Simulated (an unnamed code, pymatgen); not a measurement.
**What does Fe3Pb look like in a diffractometer?**

Space group Fm-3m (no. 225), a = 6.0283 Å.

```
site  atom    x    y    z
  4a    Pb    0    0    0
  8c    Fe  1/4  1/4  3/4
  4b    Fe  1/2    0    0
```

The structure is made up (other elements in a known structure type) and was relaxed with DFT (PBEsol) in that symmetry; it need not be stable.

Give the powder pattern for Cu Kα (mean) X-rays, λ = 1.54184 Å, 2θ from 10° to 150° (lines of intensity 0.1 or more; isotropic B of 0.4 Å² (Pb) and 0.42 Å² (Fe)).

| 2θ (°) | d (Å) | I | hkl |
| --- | --- | --- | --- |
| 25.595 | 3.4804 | 36.6 | 111 |
| 29.638 | 3.0141 | 19.2 | 200 |
| 42.411 | 2.1313 | 100.0 | 220 |
| 50.193 | 1.8176 | 18.8 | 311 |
| 52.591 | 1.7402 | 5.5 | 222 |
| 61.532 | 1.5071 | 15.4 | 400 |
| 67.757 | 1.3830 | 7.8 | 331 |
| 69.768 | 1.3480 | 7.2 | 420 |
| 77.585 | 1.2305 | 29.7 | 422 |
| 83.289 | 1.1601 | 6.1 | 511, 333 |
| 92.675 | 1.0657 | 9.6 | 440 |
| 98.326 | 1.0190 | 7.0 | 531 |
| 100.225 | 1.0047 | 4.3 | 442, 600 |
| 107.960 | 0.9532 | 16.2 | 620 |
| 113.984 | 0.9193 | 3.4 | 533 |
| 116.052 | 0.9088 | 3.5 | 622 |
| 124.751 | 0.8701 | 5.7 | 444 |
| 131.924 | 0.8441 | 8.4 | 551, 711 |
| 134.495 | 0.8360 | 4.4 | 640 |
| 146.272 | 0.8056 | 51.0 | 642 |

The strongest lines are 220 at 42.41°, 642 at 146.27° and 111 at 25.59°. These are simulated lines (pymatgen; kinematic powder X-ray diffraction, neutral independent atoms without anomalous dispersion, Lorentz-polarisation factor of an unpolarised beam without monochromator).

Intensity goes as |F|² × multiplicity × Lorentz-polarisation factor, with F = Σ f exp(−B s²) × Σ exp 2πi(hx + ky + lz) over the elements, s = sin θ/λ (f in electrons):

| hkl | s (Å⁻¹) | Pb: f·T × phase sum | Fe: f·T × phase sum | abs F | m | LP | I |
| --- | --- | --- | --- | --- | --- | --- | --- |
| 220 | 0.235 | 65.30 × (4.00) | 18.43 × (12.00) | 482.3 | 12 | 12.7 | 100.0 |
| 400 | 0.332 | 56.77 × (4.00) | 15.04 × (12.00) | 407.5 | 6 | 5.5 | 15.4 |
| 222 | 0.287 | 60.56 × (4.00) | 16.52 × (-4.00) | 176.2 | 8 | 7.8 | 5.5 |

For 220, |F| is 100 % of what all atoms in phase would give; for 222 it is 40 %.

Give the powder pattern for neutrons of λ = 1.594 Å, 2θ from 0° to 150° (all lines; no thermal factor).

```tsv
2θ (°)	d (Å)	I	hkl
43.919	2.1313	100.0	220
63.854	1.5071	27.3	400
80.736	1.2305	81.2	422
96.817	1.0657	34.9	440
113.476	0.9532	67.6	620
132.691	0.8701	25.7	444
```

The strongest lines are 220 at 43.92°, 422 at 80.74° and 620 at 113.48°. Calculated with pymatgen: kinematic powder neutron diffraction, constant wavelength, bound coherent scattering lengths of natural elements, Lorentz factor 1/(sin² θ cos θ), nuclear scattering alone.

Scattering powers: Pb Z = 82, b = 9.405 fm and Fe Z = 26, b = 9.45 fm.

Run times and hardware (Fe3Pb), all on 4 threads of Intel Xeon at 2.60GHz (Ice Lake), shared host:

| program | run | level | atoms | k-mesh | cutoff | wall time |
| --- | --- | --- | --- | --- | --- | --- |
| pymatgen | X-ray powder pattern | – | – | – | – | 1.4 s |
| pymatgen | neutron powder pattern | – | – | – | – | 1.5 s |
| unnamed code | cell relaxation | PBEsol, spin-polarised | 4 | 7×7×7 | 420 eV | 12 s |

[Logs are printed without paths, hosts, clocks, repeated set-up lines and the standing remarks that a program may print on its own settings, such as how far it seeks lower states.]

[A formula made up here can match a known compound.]
